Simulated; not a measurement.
# What other settings do to the phonons of SiGe (model cell, started as NiAs type)

Aim: a phonon run on SiGe (model cell, started as NiAs type) at the usual settings, then tests of other inputs against it.

Main program and level: unnamed code; DFT PBEsol, scalar-relativistic, plane waves, PAW.

The structure was built from a prototype and need not be the compound's stable phase.

## 1. The structure

Symmetry: P6_3/mmc, No. 194, hexagonal system. The conventional cell has a = 3.713 Å, b = 3.713 Å, c = 5.892 Å, α = 90.00°, β = 90.00°, γ = 120.00°. Nearest to Si lie 6 Ge at 2.60 Å. Nearest to Ge lie 6 Si at 2.60 Å. Farther neighbours are not listed.

Structure file:

```cif
data_structure
_symmetry_space_group_name_H-M 'P6_3/mmc'
_symmetry_Int_Tables_number 194
_cell_length_a 3.7126
_cell_length_b 3.7126
_cell_length_c 5.8915
_cell_angle_alpha 90.000
_cell_angle_beta 90.000
_cell_angle_gamma 120.000
_cell_volume 70.32
loop_
_atom_site_label
_atom_site_type_symbol
_atom_site_symmetry_multiplicity
_atom_site_Wyckoff_symbol
_atom_site_fract_x
_atom_site_fract_y
_atom_site_fract_z
_atom_site_occupancy
Si1 Si 2 a 0.00000 0.00000 0.00000 1
Ge1 Ge 2 c 0.33333 0.66667 0.25000 1
```

## 2. Modes at Γ

The cell comes from relaxations at this level that are not shown. The zone centre comes first: it holds the modes that light can see, as far as symmetry allows. No field response is asked, since the mesh shows no gap.

File input.yaml:

```yaml
crystal:
  lattice:
    - [3.7125657936, -3.2552e-06, 0.0]
    - [-1.8562800777, 3.2151779181, 0.0]
    - [0.0, 0.0, 5.8915085839]
  atoms:
    - { symbol: Si, position: [0.0, 0.0, 0.0] }
    - { symbol: Si, position: [0.0, 0.0, 0.5] }
    - { symbol: Ge, position: [0.3333333333, 0.6666666667, 0.25] }
    - { symbol: Ge, position: [0.6666666667, 0.3333333333, 0.75] }
kpoints:
  mp_grid: { grid: [12, 12, 6] }
hamiltonian:
  xc: pbesol
scf:
  occupations: { method: methfessel_paxton, width: 0.15 }
output:
  eigenvalues: true
phonons:
  method: dfpt
```

Launch:

```console
> dft run input.yaml --threads 4 --pin off --max-ram 7168MiB --backend cpu --events-out ev --progress --plain --runs-dir out
```

Numbers of over 12 decimals in the logs are rounded to 6 here.

The log of the run:

```text
Engine: dft, aarch64-unknown-linux-gnu
Pseudopotentials: kind: paw
Pseudopotential: Si, paw, valence charge 4, recommended cutoff 420 eV (normal), Si.paw
Pseudopotential: Ge, paw, valence charge 14, recommended cutoff 420 eV (normal), Ge.paw
Functional definition: PBEsol
  exchange = pbesol_x
  correlation = pbesol_c
Crystal: 4 atoms, lattice volume = 70.324 Å³
Basis set: ecut = 420 eV, 1387 PW (Γ), exchange–correlation on 50×50×80 points (8 copies of the dense FFT grid, shifted against one another)
Bands: 22, of which v1, the nominal top of the filled ones, is band 18 counted from 1 (17 counted from 0)
Symmetry: 24 space group operations
k-points: 242 of 864 (irreducible under 2 space group operations, time reversal used)
Non-local potential: Si, projectors of the file, l = 0: 2, l = 1: 2, l = 2: 2
Non-local potential: Ge, projectors of the file, l = 0: 2, l = 1: 2, l = 2: 3, l = 3: 1
PAW form: soft (Blöchl's): semilocal exchange-correlation on the pseudo side does not see the compensation charge
PAW frozen core: Si, regenerated for the run's functional, and the local potential with it (the file was generated under x = pbe(κ = 0.804, μ = 0.219515), c = pbe(β = 0.066725))
PAW frozen core: Ge, regenerated for the run's functional, and the local potential with it (the file was generated under x = pbe(κ = 0.804, μ = 0.219515), c = pbe(β = 0.066725))
PAW one-centre angular grid: Si, 110 points (default); XC on 64 Gauss nodes
PAW one-centre angular grid: Ge, 590 points (default); XC on 64 Gauss nodes
Initial density: superposition of atomic densities (neutral atoms: chi_scale 0, normalization atom), corrected by the library's trained network
Initial wavefunctions: pseudopotential atomic-orbital guess
Functional: x = pbesol(κ = 0.804, μ = 0.123457), c = pbesol(β = 0.046)
SCF iter   1: F=—  HF=-9748.883258 eV  |F-HF|=—  |Δ(HF+E_count)|=         —  Δρ=2.00e-3  dr2=2.01e-3  ethr=1.77e-3  ⟨swp⟩=5.4  Hψ=24251  notcnv=0
preconditioner: auto → Kerker (q_TF=auto, 2.440 Å⁻¹)  [metal: Δε(μ)=0.017 eV  Ē_g=18.358 eV  σ=0.150 eV  W_gap=0.09  n_scr=22 (ndim 8)  ℏωp=26.6 eV  f_vac=0.000  D(μ)=1.73/eV (n_scr^D=8)]
SCF iter   2: F=—  HF=-9748.882258 eV  |F-HF|=—  |Δ(HF+E_count)|=   1.00e-3  S|Δr|=    0.00e0  Δρ=1.29e-3  dr2=8.22e-4  ethr=5.58e-6  ⟨swp⟩=2.5  Hψ=11580  notcnv=0
SCF iter   3: F=—  HF=-9748.882465 eV  |F-HF|=—  |Δ(HF+E_count)|=   2.07e-4  S|Δr|=    0.00e0  Δρ=5.30e-4  dr2=9.80e-5  ethr=2.28e-6  ⟨swp⟩=2.0  Hψ=9677  notcnv=0
SCF iter   4: F=—  HF=-9748.882304 eV  |F-HF|=—  |Δ(HF+E_count)|=   1.62e-4  S|Δr|=    0.00e0  Δρ=1.91e-4  dr2=2.61e-5  ethr=2.72e-7  ⟨swp⟩=2.0  Hψ=9564  notcnv=0
SCF iter   5: F=—  HF=-9748.882301 eV  |F-HF|=—  |Δ(HF+E_count)|=   2.46e-6  S|Δr|=    0.00e0  Δρ=5.21e-5  dr2=3.15e-6  ethr=7.26e-8  ⟨swp⟩=2.0  Hψ=7734  notcnv=0
SCF iter   6: F=—  HF=-9748.882301 eV  |F-HF|=—  |Δ(HF+E_count)|=   5.15e-7  S|Δr|=    0.00e0  Δρ=1.30e-5  dr2=1.26e-7  ethr=8.76e-9  ⟨swp⟩=2.0  Hψ=7071  notcnv=0
SCF iter   7: F=—  HF=-9748.882301 eV  |F-HF|=—  |Δ(HF+E_count)|=   3.31e-8  S|Δr|=    0.00e0  Δρ=7.48e-6  dr2=1.94e-8  ethr=3.49e-10  ⟨swp⟩=2.1  Hψ=7185  notcnv=0
SCF iter   8: F=—  HF=-9748.882301 eV  |F-HF|=—  |Δ(HF+E_count)|=   1.97e-8  S|Δr|=    0.00e0  Δρ=1.58e-6  dr2=8.48e-10  ethr=5.38e-11  ⟨swp⟩=2.1  Hψ=9161  notcnv=0
SCF iter   9: F=—  HF=-9748.882301 eV  |F-HF|=—  |Δ(HF+E_count)|=  8.95e-10  S|Δr|=    0.00e0  Δρ=1.84e-7  dr2=1.15e-11  ethr=2.35e-12  ⟨swp⟩=2.0  Hψ=9594  notcnv=0
SCF iter  10: F=-9748.882301 eV  HF=-9748.882301 eV  |F-HF|=7.28e-12  |Δ(HF+E_count)|=  7.28e-12  S|Δr|=    0.00e0  Δρ=1.09e-8  dr2=7.73e-14  ethr=1.00e-12  ⟨swp⟩=5.1  Hψ=23444  notcnv=0
SCF 1 converged in 10 iterations: F = -9748.882301 eV  dr2 = 7.73e-14
  greatest PAW one-centre occupation: 0.998 electrons in one spin orbital (limit 2), on the Ge atom at site 3 (counted from 0), in its partial waves of l = 2
DFPT response loops at Γ: preconditioner auto → Kerker (q_TF=auto, 2.440 Å⁻¹) (partly filled bands, converged f_vac=0.000); β = 1.00, the filter's whole step (`scf.mixing.beta` (0.50) is not read by the response loops under this deck's `scf.mixing.preconditioner`; to damp them name `kerker` or `kerker_dos`, under which they read `scf.mixing.beta`, and type it under 1.00, their step now; both keys bind the ground state too); Broyden in place of MSR1
SCF converged after 10 iterations
Stability not checked: this state was not tested for a lower state beside it, because cold or Methfessel-Paxton smearing, or corrected tetrahedra, fill the levels in a way that the test cannot read (fill_not_monotonic; see scf.lower_state_search)
Free energy (F): -9748.882301 eV
Harris-Foulkes:  -9748.882301 eV  (|F-HF|=7.28e-12)
Internal energy: -9748.881617 eV  (E = F + TS)
E sigma→0 (E₀):  -9748.882130 eV
Entropy (-TS):   -0.000684 eV (-0.171 meV/atom)
Fermi energy:    9.897703 eV
--- Per-component energies (eV) ---
  E_band       = -221.638259
  E_kinetic    = 303.687306
  E_local      = -4842.807397  (includes V_loc(G=0)·N_el)
  E_nonlocal   = 889.105652
  E_hartree    = 2139.442701
  E_xc         = -261.007865
  E_vxc        = -225.200187  (∫ρ·V_xc dr)
  E_paw        = -4952.237713  (= ΣΔE_a)
  E_vpaw       = -625.309653  (= ΣTr[D̂ρ^β])
  E_aug_tail   = 0.000629  (compensation charges beyond the density's cutoff)
  E_ewald      = -3026.963923
  E_core_change = 1.898994  (= ΣΔE_core)
  E_smearing   = -0.000684  (= −TS)
  E_closure    = 0.000000  (closes the sum)
  Σ components = -9748.882301   (vs F -9748.882301, Δ=0.00e0)
--- Band table (eV; the first three rows and the last of 242) ---
  k-point 0: bands = [... 14 lower, 9.1648, 10.2392, 10.5061, 10.5061, 11.1702, 12.2431, 12.6097, 12.6097]
  k-point 1: bands = [... 14 lower, 9.2457, 9.5028, 10.4347, 10.4347, 10.8703, 12.1132, 12.5428, 12.5428]
  k-point 2: bands = [... 14 lower, 9.4778, 9.4778, 10.1890, 10.1890, 11.0140, 11.7751, 12.6029, 12.6029]
  k-point 241: bands = [... 14 lower, 5.1929, 5.1929, 8.6413, 8.6413, 11.3645, 11.3645, 12.8060, 12.8060]
--- Phonons (Γ-DFPT): 4 representative perturbations + reference, on 242 of 864 k-points (Σ response iterations 12) ---
  k mesh reduced under 2 symmetry operations, with k and −k counted as one. Each operation leaves every solved perturbation unchanged. A smaller set is not used because it would not reduce the number of displacements times k-points to solve
  ASR residual: 2.644e-5 → 0.000e0 eV/Å²; symmetrization residual: 1.079e-4 eV/Å²
  ASR residual per site (eV/Å²): 2.64e-5 2.64e-5 9.15e-6 9.15e-6
  Γ frequencies (cm⁻¹): 0.00 0.00 0.00 88.30 150.58 150.58 153.58 153.58 164.98 249.18 249.18 269.22
  non-analytic LO–TO correction: not included (Born effective charges unavailable; polar crystals: no LO–TO splitting at Γ)
```

It took 50 s on 4 threads of Arm Neoverse V1, shared host; peak memory 1.6 GiB.

This step gave:

* volume per atom: 17.58 Å³
* gap on the k-mesh: 0 eV
* sum-rule residual before enforcement: 2.64e-5 eV/Å²
* point group: 6/mmm
* highest optical mode at the zone centre (no LO-TO term): 269.2 cm⁻¹
* lowest optical zone-centre mode: 88.3 cm⁻¹

Patterns of degenerate modes are one choice out of their space. The modes at Γ (shares of kinetic energy by element, %):

```tsv
mode	frequency (cm⁻¹)	symmetry	Si %	Ge %
1	0.0	acoustic	28	72
2	0.0	acoustic	28	72
3	0.0	acoustic	28	72
4	88.3	A2u	72	28
5	150.6	E2g	0	100
6	150.6	E2g	0	100
7	153.6	E2u	100	0
8	153.6	E2u	100	0
9	165.0	B1g	0	100
10	249.2	E1u	72	28
11	249.2	E1u	72	28
12	269.2	B2u	100	0
```

Displacements in mode 4 (88.3 cm⁻¹), the largest set to 1:
```
Si1  0.00  0.00  1.00
Si2  0.00  0.00  1.00
Ge3  0.00  0.00 -0.39
Ge4  0.00  0.00 -0.39
```

Displacements in mode 5 (150.6 cm⁻¹), the largest set to 1:
```
Si1  0.00  0.00  0.00
Si2  0.00  0.00  0.00
Ge3 -1.00 -0.56  0.00
Ge4  1.00  0.56  0.00
```

Before it was imposed, the acoustic sum rule was missed by 2.6e-5 eV/Å². Small misses are needed for a sound result but don't prove that mesh and cutoff are converged. The lowest optical mode is real, 88.3 cm⁻¹.

## 3. Phonons on a q mesh

The mesh has a single point along some directions, so zone-edge points there are not solved. Linear response on a 2×2×1 q mesh gives force constants as far as a supercell of that size would.

Changes to input.yaml since step 2:

```diff
@@ -20 +20,9 @@
   method: dfpt
+  qmesh: [2, 2, 1]
+  temperatures: { t_max: 1000, t_step: 50 }
+  qpath:
+    path:
+      - [[0.0, 0.0, 0.0], [0.5, 0.0, 0.0], [0.33333333, 0.33333333, 0.0], [0.0, 0.0, 0.0], [0.0, 0.0, 0.5], [0.5, 0.0, 0.5], [0.33333333, 0.33333333, 0.5], [0.0, 0.0, 0.5]]
+      - [[0.5, 0.0, 0.5], [0.5, 0.0, 0.0]]
+      - [[0.33333333, 0.33333333, 0.5], [0.33333333, 0.33333333, 0.0]]
+    npoints: 10
```

The log of the run:

```text
[...]
Crystal: 4 atoms, lattice volume = 70.324 Å³
Basis set: ecut = 420 eV, 1387 PW (Γ), exchange–correlation on 50×50×80 points (8 copies of the dense FFT grid, shifted against one another)
Bands: 22, of which v1, the nominal top of the filled ones, is band 18 counted from 1 (17 counted from 0)
Symmetry: 24 space group operations
k-points: 76 of 864
[...]
SCF iter   1: F=—  HF=-9748.883262 eV  |F-HF|=—  |Δ(HF+E_count)|=         —  Δρ=2.00e-3  dr2=2.01e-3  ethr=1.77e-3  ⟨swp⟩=5.3  Hψ=7554  notcnv=0
[...]
SCF iter  10: F=-9748.882301 eV  HF=-9748.882301 eV  |F-HF|=3.64e-12  |Δ(HF+E_count)|=  1.27e-11  S|Δr|=    0.00e0  Δρ=1.10e-8  dr2=7.85e-14  ethr=1.00e-12  ⟨swp⟩=5.2  Hψ=7337  notcnv=0
SCF 1 converged in 10 iterations: F = -9748.882301 eV  dr2 = 7.85e-14
[...]
phonons: the bands overlap, so this run is a metal and interpolates without the dipole-dipole term. If the crystal is really an insulator or semiconductor, its LO-TO splitting is missing
NSCF: frozen V_eff on 76 k-points
[...]
DFPT response loops at q = (0, 0, 0) (fractional): preconditioner auto → Kerker (q_TF=auto, 2.440 Å⁻¹) (partly filled bands, converged f_vac=0.000); β = 1.00, the filter's whole step (`scf.mixing.beta` (0.50) is not read by the response loops under this deck's `scf.mixing.preconditioner`; to damp them name `kerker` or `kerker_dos`, under which they read `scf.mixing.beta`, and type it under 1.00, their step now; both keys bind the ground state too); Broyden in place of MSR1
[...]
SCF converged after 10 iterations
[...]
Free energy (F): -9748.882301 eV
[...]
Internal energy: -9748.881617 eV  (E = F + TS)
E sigma→0 (E₀):  -9748.882130 eV
Entropy (-TS):   -0.000684 eV (-0.171 meV/atom)
Fermi energy:    9.897703 eV
[...]
--- Band table (eV; the first three rows and the last of 76) ---
  k-point 0: bands = [... 14 lower, 9.1648, 10.2392, 10.5061, 10.5061, 11.1702, 12.2431, 12.6097, 12.6097]
  k-point 1: bands = [... 14 lower, 9.2457, 9.5028, 10.4347, 10.4347, 10.8703, 12.1132, 12.5428, 12.5428]
  k-point 2: bands = [... 14 lower, 9.4778, 9.4778, 10.1890, 10.1890, 11.0140, 11.7751, 12.6029, 12.6029]
  k-point 75: bands = [... 14 lower, 4.4178, 4.4178, 9.6679, 9.6679, 10.6401, 10.6401, 12.0808, 12.0808]
--- Phonons (Γ-DFPT): 4 representative perturbations + reference (Σ response iterations 12) ---
  ASR residual: 1.541e-5 → 0.000e0 eV/Å²; symmetrization residual: 6.730e-6 eV/Å²
  ASR residual per site (eV/Å²): 1.54e-5 1.54e-5 9.08e-6 9.08e-6
[...]
--- Phonons (arbitrary-q DFPT): 2 irreducible q on the 2×2×1 mesh ---
  q = [0.0000, 0.0000, 0.0000] (star 1, of the zone-centre solve; hermiticity 1.26e-6, symmetrization 6.30e-7): 0.00 0.00 0.00 88.30 150.58 150.58 153.58 153.58 164.98 249.18 249.18 269.22
  q = [0.0000, -0.5000, 0.0000] (star 3, 6 solved perturbations in 1878 linear systems a pass and spin channel, the states on 436 of 864 k-point pairs; hermiticity 7.84e-7, symmetrization 9.31e-7): 35.39 56.83 67.17 124.20 133.65 136.78 176.56 183.70 252.47 253.56 264.06 277.80
  sum rule: each row above includes the acoustic sum rule's correction from the zone centre's row sums; it moved no ω² by more than (0.39 cm⁻¹)²
  mesh force constants: q→R imaginary residual 2.23e-17; ASR residual 1.541e-5 → 0.000e0 eV/Å²; symmetrization residual 6.217e-15 eV/Å²
  interpolated dispersion: 93 rows × 12 modes
  density of states and harmonic sums: on the 20×20×11 q-mesh, interpolated from the force constants of a 2×2×1 supercell (no non-analytic term)
  largest difference from the sums on the solved wave vectors: F 1.02e-1 eV, S 1.67e-4 and C_V 6.46e-5 eV/K
  zero-point energy: 0.120932 eV/cell   skipped modes (ω ≤ 0): 3   left out of the sums: 5.68e-5 of the cell's modes: C_V's classical limit lies that fraction below 3 k_B per atom; for a crystal, a wire or a layer, F and S can be off by more, and a phonons.interpolated_qmesh denser along its periods is the remedy for the sampling
```

Run time: 2.1 min. Hardware: 4 threads; peak memory 1.8 GiB; 8.3 min of CPU time.

This step gave:

* sum-rule residual before enforcement: 1.54e-5 eV/Å²
* lowest mode on the q mesh (acoustic modes at Γ apart): 35.39 cm⁻¹
* highest frequency at a solved wavevector (no LO-TO term at Γ): 277.8 cm⁻¹

Frequencies (cm⁻¹) solved at each irreducible wavevector; negative means imaginary. Frequencies by wavevector, by row:

```tsv
q in reciprocal lattice units	star	mode 1	mode 2	mode 3	mode 4	mode 10	mode 11	mode 12
0 0 0	1	0	0	0	88.3	249.2	249.2	269.2
0 -0.5 0	3	35.4	56.8	67.2	124.2	253.6	264.1	277.8
```

Symmetry leaves 2 wavevectors to solve. The lowest mode among them, the acoustic zeros apart, lies at q = (0, -0.5, 0) and is real, 35.4 cm⁻¹.

## 4. Test: Fermi-Dirac smearing 1 eV

The change under test: Fermi-Dirac smearing 1 eV. Smearing changes how the states near the Fermi level or the gap screen a displacement. Against the base run the input also has a cap on SCF iterations.

Changes to input.yaml since step 3:

```diff
@@ -15,3 +15,4 @@
 scf:
-  occupations: { method: methfessel_paxton, width: 0.15 }
+  occupations: { method: fermi_dirac, width: 1.0 }
+  max_iter: 60
 output:
```

The log of the run:

```text
band count auto-derived: 34 (N_el = 36.0; filled up to band 18; 22 by the electrons, moments and atoms)
Engine: dft, aarch64-unknown-linux-gnu
Pseudopotentials: kind: paw
Pseudopotential: Si, paw, valence charge 4, recommended cutoff 420 eV (normal), Si.paw
Pseudopotential: Ge, paw, valence charge 14, recommended cutoff 420 eV (normal), Ge.paw
Functional definition: PBEsol
  exchange = pbesol_x
  correlation = pbesol_c
Crystal: 4 atoms, lattice volume = 70.324 Å³
Basis set: ecut = 420 eV, 1387 PW (Γ), exchange–correlation on 50×50×80 points (8 copies of the dense FFT grid, shifted against one another)
Bands: 34, of which v1, the nominal top of the filled ones, is band 18 counted from 1 (17 counted from 0)
Symmetry: 24 space group operations
k-points: 76 of 864
Non-local potential: Si, projectors of the file, l = 0: 2, l = 1: 2, l = 2: 2
Non-local potential: Ge, projectors of the file, l = 0: 2, l = 1: 2, l = 2: 3, l = 3: 1
PAW form: soft (Blöchl's): semilocal exchange-correlation on the pseudo side does not see the compensation charge
PAW frozen core: Si, regenerated for the run's functional, and the local potential with it (the file was generated under x = pbe(κ = 0.804, μ = 0.219515), c = pbe(β = 0.066725))
PAW frozen core: Ge, regenerated for the run's functional, and the local potential with it (the file was generated under x = pbe(κ = 0.804, μ = 0.219515), c = pbe(β = 0.066725))
PAW one-centre angular grid: Si, 110 points (default); XC on 64 Gauss nodes
PAW one-centre angular grid: Ge, 590 points (default); XC on 64 Gauss nodes
Initial density: superposition of atomic densities (neutral atoms: chi_scale 0, normalization atom), corrected by the library's trained network
Initial wavefunctions: pseudopotential atomic-orbital guess
Functional: x = pbesol(κ = 0.804, μ = 0.123457), c = pbesol(β = 0.046)
SCF iter   1: F=—  HF=-9751.605682 eV  |F-HF|=—  |Δ(HF+E_count)|=         —  Δρ=3.34e-3  dr2=6.27e-3  ethr=1.77e-3  ⟨swp⟩=6.4  Hψ=11743  notcnv=0
preconditioner: auto → Kerker (q_TF=auto, 2.440 Å⁻¹)  [metal: Δε(μ)=0.022 eV  Ē_g=23.889 eV  σ=1.000 eV  W_gap=0.01  n_scr=22 (ndim 8)  ℏωp=26.6 eV  f_vac=0.000  D(μ)=1.68/eV (n_scr^D=8)]
SCF iter   2: F=—  HF=-9751.605505 eV  |F-HF|=—  |Δ(HF+E_count)|=   1.77e-4  Δρ=2.31e-3  dr2=3.16e-3  ethr=1.74e-5  ⟨swp⟩=1.6  Hψ=3802  notcnv=0
SCF iter   3: F=—  HF=-9751.605981 eV  |F-HF|=—  |Δ(HF+E_count)|=   4.76e-4  Δρ=1.13e-3  dr2=7.07e-4  ethr=8.77e-6  ⟨swp⟩=2.4  Hψ=3922  notcnv=0
SCF iter   4: F=—  HF=-9751.605416 eV  |F-HF|=—  |Δ(HF+E_count)|=   5.65e-4  Δρ=5.81e-4  dr2=1.74e-4  ethr=1.96e-6  ⟨swp⟩=2.0  Hψ=3344  notcnv=0
SCF iter   5: F=—  HF=-9751.605301 eV  |F-HF|=—  |Δ(HF+E_count)|=   1.15e-4  Δρ=1.36e-4  dr2=1.40e-5  ethr=4.82e-7  ⟨swp⟩=2.7  Hψ=3952  notcnv=0
SCF iter   6: F=—  HF=-9751.605301 eV  |F-HF|=—  |Δ(HF+E_count)|=   3.97e-7  Δρ=2.05e-5  dr2=1.81e-7  ethr=3.88e-8  ⟨swp⟩=2.4  Hψ=3247  notcnv=0
SCF iter   7: F=—  HF=-9751.605300 eV  |F-HF|=—  |Δ(HF+E_count)|=   1.37e-6  Δρ=1.48e-5  dr2=7.96e-8  ethr=5.04e-10  ⟨swp⟩=2.6  Hψ=4651  notcnv=0
SCF iter   8: F=—  HF=-9751.605299 eV  |F-HF|=—  |Δ(HF+E_count)|=   5.41e-8  Δρ=5.71e-6  dr2=1.28e-8  ethr=2.21e-10  ⟨swp⟩=2.0  Hψ=3344  notcnv=0
SCF iter   9: F=—  HF=-9751.605299 eV  |F-HF|=—  |Δ(HF+E_count)|=   1.02e-8  Δρ=1.27e-6  dr2=5.70e-10  ethr=3.55e-11  ⟨swp⟩=2.2  Hψ=3917  notcnv=0
SCF iter  10: F=-9751.605299 eV  HF=-9751.605299 eV  |F-HF|=3.64e-12  |Δ(HF+E_count)|=  4.62e-10  Δρ=2.95e-8  dr2=4.36e-13  ethr=1.00e-12  ⟨swp⟩=4.2  Hψ=11183  notcnv=0
SCF 1 converged in 10 iterations: F = -9751.605299 eV  dr2 = 4.36e-13
[...]
phonons: the bands overlap, so this run is a metal and interpolates without the dipole-dipole term. If the crystal is really an insulator or semiconductor, its LO-TO splitting is missing
NSCF: frozen V_eff on 76 k-points
NSCF: frozen V_eff on 436 k-points
DFPT response loops at q = (0, 0, 0) (fractional): preconditioner auto → Kerker (q_TF=auto, 2.440 Å⁻¹) (partly filled bands, converged f_vac=0.000); β = 1.00, the filter's whole step (`scf.mixing.beta` (0.50) is not read by the response loops under this deck's `scf.mixing.preconditioner`; to damp them name `kerker` or `kerker_dos`, under which they read `scf.mixing.beta`, and type it under 1.00, their step now; both keys bind the ground state too); Broyden in place of MSR1
```

The job ended after 60 s (4 threads; peak memory 2 GiB).

The run was cut off at the time limit after its SCF cycle had converged; no result of it is taken.

The program's message: “Warning: RAYON”

The fault put into the input: a smearing of electronvolts.

(Continued in part 2 of 2.)

[Logs are printed without paths, hosts, clocks, repeated set-up lines and the standing remarks that a program may print on its own settings, such as how far it seeks lower states.]

[Hosts, paths, dates, database ids (printed as entryN), source tags and the programs' standing remarks are cut or masked in the printed files.]
